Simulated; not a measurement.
# Y on Pd(100): change of the work function, part 3 of 4

How does Y on the hollow site change the work function of Pd(100) as the layer fills?

Plane-wave DFT, PBEsol, built-in PAW (the session's first sound run).

So far, work function, upper face (eV): step 2 (the clean slab) 5.21; step 3 (37 atoms, coverage 0.111 ML, cell 3x3) 3.35.

### Step 4. Adsorbate added, k-mesh 6×6×1, coverage 0.25 ML

System of this step: YPd16 (Y/Pd(100)). The cell holds 17 atoms: 16 Pd and 1 Y. Cell: a = 5.501 Å, b = 5.501 Å, c = 26.612 Å, α = 90.0°, β = 90.0°, γ = 90.0°. Vacuum lies along c.

Another coverage, to see how the dipoles act on each other as their distance changes.

Contents of input.yaml:

```yaml
crystal:
  lattice:
    - [5.5012907576, 0.0, 0.0]
    - [0.0, 5.5012907576, 0.0]
    - [0.0, 0.0, 26.611522261]
  atoms:
    - { symbol: Pd, position: [0.25, 0.25, 0.3381993676] }
    - { symbol: Pd, position: [0.0, 0.0, 0.4112880087] }
    - { symbol: Pd, position: [0.25, 0.25, 0.4833303316] }
    - { symbol: Pd, position: [0.0, 0.0, 0.5545194347] }
    - { symbol: Pd, position: [0.25, 0.75, 0.3381993676] }
    - { symbol: Pd, position: [0.0, 0.5, 0.4112880087] }
    - { symbol: Pd, position: [0.25, 0.75, 0.4833303316] }
    - { symbol: Pd, position: [0.0, 0.5, 0.5545194347] }
    - { symbol: Pd, position: [0.75, 0.25, 0.3381993676] }
    - { symbol: Pd, position: [0.5, 0.0, 0.4112880087] }
    - { symbol: Pd, position: [0.75, 0.25, 0.4833303316] }
    - { symbol: Pd, position: [0.5, 0.0, 0.5545194347] }
    - { symbol: Pd, position: [0.75, 0.75, 0.3381993676] }
    - { symbol: Pd, position: [0.5, 0.5, 0.4112880087] }
    - { symbol: Pd, position: [0.75, 0.75, 0.4833303316] }
    - { symbol: Pd, position: [0.5, 0.5, 0.5545194347] }
    - { symbol: "Y", position: [0.25, 0.25, 0.6618006324] }
kpoints:
  mp_grid: { grid: [6, 6, 1] }
hamiltonian:
  xc: pbesol
scf:
  occupations: { method: fermi_dirac, width: 0.1 }
  convergence: { dr2_threshold: 1.0e-08 }
efield:
  axis: 3
  dipole_correction: true
  ramp_position: 0.97
  ramp_width: 0.06
relax:
  f_tol: 0.02
  max_steps: 60
  constraints: [{ sites: [0, 1, 4, 5, 8, 9, 12, 13] }]
output:
  bader: true
  dos: { projected: true, e_range: [-8, 4] }
  write_potential: true
  write_density: true
  volumetric_format: npy
  elf: true
```

Run with:

```console
$ dft run input.yaml --threads 4 --pin off --max-ram 12288MiB --backend cpu --events-out ev --progress --plain --runs-dir out
```

Numbers of over 12 decimals in the logs are rounded to 6 here.

Output:

```text
[...]
Crystal: 17 atoms, lattice volume = 805.376 Å³
Basis set: ecut = 420 eV, 15701 PW (Γ), exchange–correlation on 80×80×360 points (8 copies of the dense FFT grid, shifted against one another)
Bands: 180, of which v1, the nominal top of the filled ones, is band 150 counted from 1 (149 counted from 0)
Symmetry: 8 space group operations
[...]
k-points: 10 of 36
[...]
SCF iter   1: F=—  HF=-114294.402031 eV  |F-HF|=—  |Δ(HF+E_count)|=         —  Δρ=1.69e-2  dr2=1.69e1  ethr=1.77e-3  p=0.340 e·Å  D=7.64e-2 V/Å  ΔV_dip=-2.03 eV  dr2_dipole=7.64e-1  V_vac-E_F(+/−)=2.73/4.76 eV  ⟨swp⟩=7.3  Hψ=7443  notcnv=0  defer=37
[...]
SCF iter  13: F=-114294.005370 eV  HF=-114294.005370 eV  |F-HF|=6.58e-9  |Δ(HF+E_count)|=   5.49e-8  Δρ=4.17e-7  dr2=2.85e-9  ethr=3.34e-12  p=0.349 e·Å  D=7.84e-2 V/Å  ΔV_dip=-2.09 eV  dr2_dipole=4.02e-12  V_vac-E_F(+/−)=3.12/5.20 eV  ⟨swp⟩=16.0  Hψ=12941  notcnv=0
SCF 1 converged in 13 iterations: F = -114294.005370 eV  dr2 = 2.85e-9
[...]
relax step   1: F+E_penalty+E_count = -114294.00536963 eV  Δ(F+E_penalty+E_count) = +0.000e0 eV  max|allowed force component| = 3.272e0 eV/Å  Δτ_max = 0.0000 Å  (13 SCF iters, accepted)
[...]
SCF iter  11: F=-114294.834012 eV  HF=-114294.834012 eV  |F-HF|=1.26e-8  |Δ(HF+E_count)|=   2.92e-8  Δρ=5.53e-7  dr2=4.62e-9  ethr=3.16e-12  p=0.376 e·Å  D=8.45e-2 V/Å  ΔV_dip=-2.25 eV  dr2_dipole=5.46e-11  V_vac-E_F(+/−)=2.95/5.20 eV  ⟨swp⟩=14.8  Hψ=12401  notcnv=0
SCF 2 converged in 11 iterations: F = -114294.834012 eV  dr2 = 4.62e-9
relax step   2: F+E_penalty+E_count = -114294.83401153 eV  Δ(F+E_penalty+E_count) = -8.286e-1 eV  max|allowed force component| = 3.610e0 eV/Å  Δτ_max = 0.1950 Å  (11 SCF iters, accepted)
SCF iter   1: F=—  HF=-114295.712552 eV  |F-HF|=—  |Δ(HF+E_count)|=         —  Δρ=3.69e-3  dr2=2.02e-1  ethr=6.92e-4  p=0.376 e·Å  D=8.45e-2 V/Å  ΔV_dip=-2.25 eV  dr2_dipole=4.25e-3  V_vac-E_F(+/−)=2.97/5.22 eV  ⟨swp⟩=4.4  Hψ=4720  notcnv=0  defer=91
[...]
SCF iter  11: F=-114295.690517 eV  HF=-114295.690517 eV  |F-HF|=1.81e-8  |Δ(HF+E_count)|=   1.76e-7  Δρ=6.56e-7  dr2=5.76e-9  ethr=3.34e-12  p=0.412 e·Å  D=9.26e-2 V/Å  ΔV_dip=-2.46 eV  dr2_dipole=1.44e-10  V_vac-E_F(+/−)=2.74/5.20 eV  ⟨swp⟩=15.2  Hψ=12752  notcnv=0
SCF 3 converged in 11 iterations: F = -114295.690517 eV  dr2 = 5.76e-9
[...]
relax step   3: F+E_penalty+E_count = -114295.69051713 eV  Δ(F+E_penalty+E_count) = -8.565e-1 eV  max|allowed force component| = 3.592e0 eV/Å  Δτ_max = 0.1946 Å  (11 SCF iters, accepted)
[...]
relax step   4: F+E_penalty+E_count = -114296.41782635 eV  Δ(F+E_penalty+E_count) = -7.273e-1 eV  max|allowed force component| = 3.014e0 eV/Å  Δτ_max = 0.1910 Å  (12 SCF iters, accepted)
[...]
relax step   5: F+E_penalty+E_count = -114296.94282454 eV  Δ(F+E_penalty+E_count) = -5.250e-1 eV  max|allowed force component| = 1.740e0 eV/Å  Δτ_max = 0.1969 Å  (11 SCF iters, accepted)
[...]
relax step   6: F+E_penalty+E_count = -114297.16147697 eV  Δ(F+E_penalty+E_count) = -2.187e-1 eV  max|allowed force component| = 7.172e-1 eV/Å  Δτ_max = 0.2000 Å  (13 SCF iters, accepted)
[...]
relax step   7: F+E_penalty+E_count = -114297.21906169 eV  Δ(F+E_penalty+E_count) = -5.758e-2 eV  max|allowed force component| = 8.691e-2 eV/Å  Δτ_max = 0.1000 Å  (12 SCF iters, accepted)
SCF iter   1: F=—  HF=-114297.222401 eV  |F-HF|=—  |Δ(HF+E_count)|=         —  Δρ=7.22e-4  dr2=7.50e-3  ethr=2.73e-5  p=0.480 e·Å  D=1.08e-1 V/Å  ΔV_dip=-2.87 eV  dr2_dipole=7.90e-4  V_vac-E_F(+/−)=2.34/5.21 eV  ⟨swp⟩=2.0  Hψ=3164  notcnv=0  defer=102
[...]
SCF iter  10: F=-114297.221024 eV  HF=-114297.221024 eV  |F-HF|=6.53e-9  |Δ(HF+E_count)|=   2.25e-8  Δρ=3.51e-7  dr2=2.04e-9  ethr=3.34e-12  p=0.480 e·Å  D=1.08e-1 V/Å  ΔV_dip=-2.87 eV  dr2_dipole=5.59e-17  V_vac-E_F(+/−)=2.34/5.21 eV  ⟨swp⟩=12.7  Hψ=11384  notcnv=0
SCF 8 converged in 10 iterations: F = -114297.221024 eV  dr2 = 2.04e-9
relax step   8: F+E_penalty+E_count = -114297.22102405 eV  Δ(F+E_penalty+E_count) = -1.962e-3 eV  max|allowed force component| = 9.373e-3 eV/Å  Δτ_max = 0.0140 Å  (10 SCF iters, accepted)
[...]
SCF converged after 10 iterations
Free energy (F): -114297.221024 eV
[...]
Internal energy: -114296.325715 eV  (E = F + TS)
E sigma→0 (E₀):  -114296.773370 eV
Entropy (-TS):   -0.895309 eV (-52.665 meV/atom)
Fermi energy:    3.674940 eV
Dipole field:    D = 0.107740 V/Å  (p = 0.479526 e·Å, saw-weighted, corrected)
Work function:   Φ+ = 2.3390 eV   Φ− = 5.2061 eV
[...]
--- Forces (eV/Å), atoms counted from 1 ---
  atom   1  Pd     0.00000000    -0.00000000     0.26516052
  atom   2  Pd     0.07548389     0.07548389    -0.26623108
  atom   3  Pd     0.00000000    -0.00000000     0.00266223
  atom   4  Pd     0.00053768     0.00053768     0.00132753
  atom   5  Pd     0.00000000    -0.00000000     0.27802448
  atom   6  Pd     0.07548389    -0.07548389    -0.26623108
  atom   7  Pd    -0.00000000    -0.00000000     0.00063093
  atom   8  Pd     0.00053768    -0.00053768     0.00132753
  atom   9  Pd     0.00000000     0.00000000     0.27802448
  atom  10  Pd    -0.07548389     0.07548389    -0.26623108
  atom  11  Pd     0.00000000     0.00000000     0.00063093
  atom  12  Pd    -0.00053768     0.00053768     0.00132753
  atom  13  Pd     0.00000000     0.00000000     0.24667035
  atom  14  Pd    -0.07548389    -0.07548389    -0.26623108
  atom  15  Pd    -0.00000000     0.00000000    -0.00281711
  atom  16  Pd    -0.00053768    -0.00053768     0.00132753
  atom  17  Y     -0.00000000     0.00000000    -0.00937315
  max |Σ_I F_I| component: 5.43e-7 eV/Å
--- Band table (eV; the first three rows and the last of 10) ---
  k-point 0: bands = [... 146 lower, 3.7110, 3.7110, 3.9755, 3.9901, 4.0153, 4.3187, 4.5192, 4.5742, ... 26 higher]
  k-point 1: bands = [... 146 lower, 3.7216, 3.7311, 3.7578, 3.7734, 3.8492, 4.0888, 4.1134, 4.3759, ... 26 higher]
  k-point 2: bands = [... 146 lower, 3.5031, 3.5216, 3.6070, 3.6106, 3.6577, 3.7731, 3.8096, 4.5254, ... 26 higher]
  k-point 9: bands = [... 146 lower, 2.9915, 2.9915, 3.6090, 3.6090, 3.6298, 3.6574, 3.9042, 4.0793, ... 26 higher]
--- Relaxed structure (8 steps of the walk, 8 accepted, 0 SCFs on fresh bases) ---
  F+E_penalty+E_count = -114297.22102405 eV   max|allowed force component| = 9.373e-3 eV/Å
  atoms:
    - { symbol: Pd, position: [0.25, 0.25, 0.3381993676] }
    - { symbol: Pd, position: [0.0, 0.0, 0.411288] }
    - { symbol: Pd, position: [0.25, 0.25, 0.485039] }
    - { symbol: Pd, position: [-0.00532941, -0.00532941, 0.557589] }
    - { symbol: Pd, position: [0.25, 0.75, 0.3381993676] }
    - { symbol: Pd, position: [0.0, 0.5, 0.411288] }
    - { symbol: Pd, position: [0.25, 0.75, 0.483802] }
    - { symbol: Pd, position: [-0.00532941, 0.505329, 0.557589] }
    - { symbol: Pd, position: [0.75, 0.25, 0.3381993676] }
    - { symbol: Pd, position: [0.5, 0.0, 0.411288] }
    - { symbol: Pd, position: [0.75, 0.25, 0.483802] }
    - { symbol: Pd, position: [0.505329, -0.00532941, 0.557589] }
    - { symbol: Pd, position: [0.75, 0.75, 0.3381993676] }
    - { symbol: Pd, position: [0.5, 0.5, 0.411288] }
    - { symbol: Pd, position: [0.75, 0.75, 0.482604] }
    - { symbol: Pd, position: [0.505329, 0.505329, 0.557589] }
    - { symbol: Y, position: [0.25, 0.25, 0.620784] }
--- Bader charges: 17 sites ---
  site symbol  charge [e]  shift [e]
     0     Pd     -0.0299     0.0000
     1     Pd      0.0283     0.0000
     2     Pd      0.0095     0.0000
     3     Pd     -0.3256     0.0000
     4     Pd     -0.0281     0.0000
     5     Pd      0.0283     0.0000
     6     Pd     -0.0060     0.0000
     7     Pd     -0.3256     0.0000
     8     Pd     -0.0281     0.0000
     9     Pd      0.0283     0.0000
    10     Pd     -0.0060     0.0000
    11     Pd     -0.3256     0.0000
    12     Pd     -0.0294     0.0000
    13     Pd      0.0283     0.0000
    14     Pd     -0.0273     0.0000
    15     Pd     -0.3256     0.0000
    16      Y      1.3345     0.0000
  estimated error of the sums over rays = 6.6e-4 e
```

Elapsed: 7.7 min, on 4 threads of Arm Neoverse V1, shared host; peak memory 3.6 GiB.

Relaxation path:

```tsv
step	energy less that of the first step (eV)	largest force component (eV/Å)
1	0.0000	3.2723
2	-0.8286	3.6103
3	-1.6851	3.5924
4	-2.4125	3.0139
5	-2.9375	1.7402
6	-3.1561	0.7172
7	-3.2137	0.0869
8	-3.2157	0.0094
```

Forces are held to the 8 operations that the run works with; a distortion that breaks them can't arise in this run.

The atoms that moved most (Å):

```tsv
atom	dx	dy	dz	length
Y17	0.000	0.000	-1.092	1.092
Pd16	0.029	0.029	0.082	0.092
Pd12	0.029	-0.029	0.082	0.092
Pd8	-0.029	0.029	0.082	0.092
Pd4	-0.029	-0.029	0.082	0.092
Pd3	0.000	0.000	0.045	0.045
Pd15	0.000	0.000	-0.019	0.019
Pd11	0.000	0.000	0.013	0.013
```

Final coordinates:

```xyz
17
Lattice="5.5013 0.0000 0.0000 0.0000 5.5013 0.0000 0.0000 0.0000 26.6115" Properties=species:S:1:pos:R:3
Pd    1.3753    1.3753    9.0000
Pd    0.0000    0.0000   10.9450
Pd    1.3753    1.3753   12.9076
Pd   -0.0293   -0.0293   14.8383
Pd    1.3753    4.1260    9.0000
Pd    0.0000    2.7506   10.9450
Pd    1.3753    4.1260   12.8747
Pd   -0.0293    2.7800   14.8383
Pd    4.1260    1.3753    9.0000
Pd    2.7506    0.0000   10.9450
Pd    4.1260    1.3753   12.8747
Pd    2.7800   -0.0293   14.8383
Pd    4.1260    4.1260    9.0000
Pd    2.7506    2.7506   10.9450
Pd    4.1260    4.1260   12.8428
Pd    2.7800    2.7800   14.8383
Y     1.3753    1.3753   16.5200
```

Numbers from this step:

| Property | Result |
| --- | --- |
| energy at zero smearing | -114296.7734 eV |
| work function, upper face | 2.339 eV |
| work function, lower face | 5.206 eV |
| dipole along the normal | 0.4795 e·Å |
| step between the vacuum levels | -2.867 eV |

The density of states has structure finer than the step of the table below, so its rows give means over 0.5 eV, whole bins alone (the curve runs from -8 to 1.98 eV). Peaks (eV: height): -3.76: 45.3, -2.65: 80.0, -2.47: 59.6, -1.95: 49.8, -1.74: 47.4, -1.56: 43.7, -0.03: 48.1.

The density of states by energy, zero at the Fermi level; means over each step:

energy (eV), density of states (states/eV a cell) and a bar:
```
     -7.0        0.0 
     -6.5        0.9 #
     -6.0        1.4 #
     -5.5        2.0 #
     -5.0       15.6 ##########
     -4.5       29.3 ###################
     -4.0       27.1 ##################
     -3.5       26.6 #################
     -3.0       28.4 ##################
     -2.5       46.2 ##############################
     -2.0       30.2 ####################
     -1.5       34.6 #######################
     -1.0       35.0 #######################
     -0.5       34.3 ######################
      0.0       26.3 #################
      0.5        6.4 ####
      1.0        6.6 ####
      1.5        7.4 #####
```

Projected DOS per atom over height of the atomic layer and energy from the Fermi level. Layers: Pd4 Pd4 Pd4 Pd4 Y from below.

Ten even steps from '_' (0.00 states/eV) to '@' (2.85 states/eV), each cell a mean:
```
________%%
________**
________==
..______::
**##**::::
%%##**==::
@@++##**::
%%++**##--
%%====@@::
%%**++##::
++##%%@@--
==++==**..
++**==**__
==##**++..
..##@@==..
__----....
__________
__________
__________
__________
__________
__________
```
Columns: height of the atomic layer (Å) from 9 to 16.5 (not evenly spaced); rows upwards: energy from the Fermi level (eV) from -7.96 to 1.95.

Electrostatic potential energy in the ca plane at fractional y = 0.250, with atoms of Pd and Y within 0.2 Å of it. With pseudopotentials it is smooth inside the atoms' cores, unlike the true potential.

Values in eV, 8 rows by 16 columns, each cell a mean:
```
  4 -11   3   5   2 -10   4   6   7   6   6   6   7   7   7   7
 -7 -50 -10   7 -14 -50  -4   8   8   8   7   7   7   7   7   7
 -4 -42  -7   7  -9 -42  -1   7   8   7   7   7   7   7   7   7
  6  -2   4   5   4  -1   5   5   5   4   5   6   7   7   7   7
  4 -11   3   5   2 -10   4   4 -10 -12   3   6   7   7   7   7
 -7 -50 -10   7 -12 -50  -5   3 -39 -41  -1   5   6   7   7   7
 -4 -42  -7   7  -8 -42  -3   3 -33 -35   0   5   6   7   7   7
  6  -2   4   5   4  -1   5   4  -3  -5   4   6   7   7   7   7
```
Columns run along c (16.0 Å, from fractional 0.29 to 0.89 of the cell; values clipped at the 3rd and 97th percentile), rows up along a (5.5 Å). Atoms in or near the plane, at fractional coordinates: Pd at (0.34, 0.25), Pd at (0.49, 0.25), Pd at (0.34, 0.75), Pd at (0.48, 0.75), Y at (0.62, 0.25).

Valence density in the ca plane at fractional y = 0.250, with atoms of Pd and Y within 0.2 Å of it. It is the smooth field of the valence electrons, not physical close to the nuclei.

Ten steps, logarithmic in the rise over the least value, from '0' (0 e/Å³) to '9' (13 e/Å³), each cell a mean:
```
01233222222222332222221100000000000000000000
02466532222235664221111000000000000000000000
13799852111248997321111000000000000000000000
14799952111258998421110000000000000000000000
13799852111248997321111000000000000000000000
02466532222235664221111100000000000000000000
01233222222222332222221100000000000000000000
01122222222222222222222111100000000000000000
01344422222223443222222344210000000000000000
12588742111236886321123566520000000000000000
13799852111248998421124677631000000000000000
13799852111248998421124677631000000000000000
12588742111236886321223566520000000000000000
01344322222223443222222344210000000000000000
01122222222222222222222111100000000000000000
```
Columns run along c (16.0 Å, from fractional 0.29 to 0.89 of the cell), rows up along a (5.5 Å). Atoms in or near the plane, at fractional coordinates: Pd at (0.34, 0.25), Pd at (0.49, 0.25), Pd at (0.34, 0.75), Pd at (0.48, 0.75), Y at (0.62, 0.25).

ELF in the ca plane at fractional y = 0.250, with atoms of Pd and Y within 0.2 Å of it. It is the smooth field of the valence electrons, not physical close to the nuclei.

Values, 8 rows by 16 columns, each cell a mean:
```
0.18 0.32 0.22 0.19 0.22 0.31 0.21 0.22 0.23 0.11 0.09 0.06 0.02 0.00 0.00 0.00
0.30 0.44 0.33 0.16 0.34 0.44 0.28 0.17 0.17 0.13 0.07 0.02 0.01 0.00 0.00 0.00
0.27 0.47 0.30 0.17 0.31 0.46 0.26 0.18 0.20 0.14 0.07 0.03 0.01 0.00 0.00 0.00
0.16 0.25 0.21 0.20 0.22 0.24 0.21 0.23 0.22 0.08 0.08 0.08 0.03 0.00 0.00 0.00
0.18 0.32 0.22 0.19 0.22 0.31 0.21 0.24 0.35 0.45 0.09 0.13 0.08 0.01 0.00 0.00
0.30 0.44 0.33 0.16 0.33 0.44 0.29 0.17 0.66 0.73 0.17 0.14 0.11 0.02 0.00 0.00
0.27 0.47 0.30 0.17 0.30 0.46 0.26 0.19 0.63 0.75 0.15 0.14 0.10 0.02 0.00 0.00
0.16 0.25 0.21 0.20 0.21 0.24 0.21 0.24 0.25 0.26 0.08 0.12 0.06 0.01 0.00 0.00
```
Columns run along c (16.0 Å, from fractional 0.29 to 0.89 of the cell), rows up along a (5.5 Å). Atoms in or near the plane, at fractional coordinates: Pd at (0.34, 0.25), Pd at (0.49, 0.25), Pd at (0.34, 0.75), Pd at (0.48, 0.75), Y at (0.62, 0.25).

The relaxation took 8 steps and lowered the energy by 3.2 eV; the largest force on the free atoms ends at 0.0094 eV/Å.

By hand: a sheet of dipoles makes a step −p/(ε₀A) in the electron's potential. With e/ε₀ = 180.95 V·Å, p = 0.4795 e·Å and A = 30.26 Å², that is −180.95 × (0.4795) / 30.26 = -2.867 eV, and the two vacuum levels of the run differ by -2.867 eV.

The covered face has 2.34 eV, -2.87 eV against the clean one; the bare back face has moved by -0.00 eV, a measure of how thin the slab is.

### Step 5. Adsorbate added, k-mesh 6×6×1, coverage 0.5 ML

System of this step: YPd8 (Y/Pd(100)). The cell holds 18 atoms: 16 Pd and 2 Y. Its edges and angles: a = 5.501 Å, b = 5.501 Å, c = 26.612 Å, α = 90.0°, β = 90.0°, γ = 90.0°. Vacuum lies along c.

Another coverage, to see how the dipoles act on each other as their distance changes.

input.yaml, as its differences from that of step 4:

```diff
@@ -23,2 +23,3 @@
     - { symbol: "Y", position: [0.25, 0.25, 0.6618006324] }
+    - { symbol: "Y", position: [0.75, 0.75, 0.6618006324] }
 kpoints:
@@ -45,2 +46 @@
   volumetric_format: npy
-  elf: true
```

Output:

```text
[...]
Crystal: 18 atoms, lattice volume = 805.376 Å³
Basis set: ecut = 420 eV, 15701 PW (Γ), exchange–correlation on 80×80×360 points (8 copies of the dense FFT grid, shifted against one another)
Bands: 186, of which v1, the nominal top of the filled ones, is band 155 counted from 1 (154 counted from 0)
Symmetry: 16 space group operations
[...]
2     Pd     -0.0292     0.0000
     3     Pd     -0.5348     0.0000
     4     Pd     -0.0258     0.0000
     5     Pd      0.0249     0.0000
     6     Pd     -0.0313     0.0000
     7     Pd     -0.5348     0.0000
[...]
14     Pd     -0.0292     0.0000
    15     Pd     -0.5348     0.0000
    16      Y      1.1371     0.0000
    17      Y      1.1372     0.0000
  estimated error of the sums over rays = 4.4e-4 e
[key lines of the parts left out:]
SCF converged after 12 iterations
Free energy (F): -118094.327802 eV
Fermi energy:    4.081258 eV
Dipole field:    D = 0.083138 V/Å  (p = 0.370030 e·Å, saw-weighted, corrected)
Work function:   Φ+ = 2.9802 eV   Φ− = 5.1926 eV
```

Wall time 7.5 min (4 threads); peak memory 3.7 GiB.

The steps of the relaxation:

```tsv
step	energy less that of the first step (eV)	largest force component (eV/Å)
1	0.0000	2.2805
2	-1.3276	2.4869
3	-2.5712	2.3760
4	-3.6046	1.6299
5	-3.9991	0.2166
6	-4.0214	0.4493
7	-4.0661	0.0167
```

Forces are held to the 16 operations that the run works with; a distortion that breaks them can't arise in this run.

The atoms that moved most (Å):

```tsv
atom	dx	dy	dz	length
Y18	0.000	0.000	-0.902	0.902
Y17	0.000	0.000	-0.902	0.902
Pd4	0.000	0.000	0.123	0.123
Pd8	0.000	0.000	0.123	0.123
Pd16	0.000	0.000	0.123	0.123
Pd12	0.000	0.000	0.123	0.123
Pd7	0.000	0.000	0.027	0.027
Pd11	0.000	0.000	0.027	0.027
```

The relaxed structure:

```
Pd Y
1.0
     5.50129    0.00000    0.00000
     0.00000    5.50129    0.00000
     0.00000    0.00000   26.61152
Pd Y
16 2
Direct
  0.25000 0.25000 0.33820
  0.00000 0.00000 0.41129
  0.25000 0.25000 0.48363
  0.00000 0.00000 0.55916
  0.25000 0.75000 0.33820
  0.00000 0.50000 0.41129
  0.25000 0.75000 0.48433
  0.00000 0.50000 0.55916
  0.75000 0.25000 0.33820
  0.50000 0.00000 0.41129
  0.75000 0.25000 0.48433
  0.50000 0.00000 0.55916
  0.75000 0.75000 0.33820
  0.50000 0.50000 0.41129
  0.75000 0.75000 0.48363
  0.50000 0.50000 0.55916
  0.25000 0.25000 0.62790
  0.75000 0.75000 0.62790
```

Running mean over 1.945 Å of the planar mean; the ramp of the sawtooth is left out. Table of electron's electrostatic potential energy less the Fermi level by z:

```tsv
z (Å)	electron's electrostatic potential energy less the Fermi level (eV)
3.5	5.19
4.0	5.19
4.5	5.19
5.0	5.19
5.5	5.18
6.0	5.16
6.5	5.05
7.0	4.63
7.5	2.82
8.0	-1.58
8.5	-6.10
9.0	-8.00
9.5	-8.31
10.0	-8.36
10.5	-8.43
11.0	-8.52
11.5	-8.61
12.0	-8.66
12.5	-8.62
13.0	-8.52
13.5	-8.27
14.0	-8.24
14.5	-8.66
15.0	-9.20
15.5	-9.05
16.0	-7.59
16.5	-6.36
17.0	-5.69
17.5	-3.74
18.0	-0.890
18.5	1.26
19.0	2.22
19.5	2.65
20.0	2.84
20.5	2.92
21.0	2.96
21.5	2.97
22.0	2.98
22.5	2.98
23.0	2.98
23.5	2.98
```

The relaxation took 7 steps and lowered the energy by 4.1 eV; the largest force on the free atoms ends at 0.017 eV/Å.

The covered face has 2.98 eV, -2.23 eV against the clean one; the bare back face has moved by -0.02 eV, a measure of how thin the slab is.

### Step 6. Work function against coverage

This step: plane-wave DFT, PBEsol, built-in PAW; work function against coverage.

The runs are now put side by side.

This step gave:

```yaml
work_function_of_the_clean_face: 5.207 eV
largest_change_of_the_work_function: -2.868 eV
```

Table of work function of the covered face by coverage:

```tsv
coverage (adsorbates/nm²)	work function of the covered face (eV)
0.00	5.21
1.47	3.35
3.30	2.34
6.61	2.98
```

The dipole per adsorbate comes from the change of the cell's dipole. Coverage, by row:

```tsv
coverage (1/nm²)	coverage (ML)	work function (eV)	change (eV)	dipole per adsorbate, positive end outwards (debye)	mean height of the added atoms over the highest substrate atom (Å)
1.468	0.1111	3.351	-1.856	3.36	1.669
3.304	0.25	2.339	-2.868	2.301	1.682
6.608	0.5	2.98	-2.227	0.887	1.829
```

[end of part 3 of 4]

[Logs are printed without paths, hosts, clocks, repeated set-up lines and the standing remarks that a program may print on its own settings, such as how far it seeks lower states.]

[Hosts, paths, dates, database ids (printed as entryN), source tags and the programs' standing remarks are cut or masked in the printed files.]

[Maps of the electrostatic potential energy from the program leave out the sawtooth potential of an applied field or a dipole correction, so their vacuum need not be flat; planar profiles and work functions include it.]

[The density of states shown here was stored with 400 of the rows of the run's finer table, so its peaks can read low, often by over a quarter, or be missed, and its means over a window can be off by a tenth or more.]
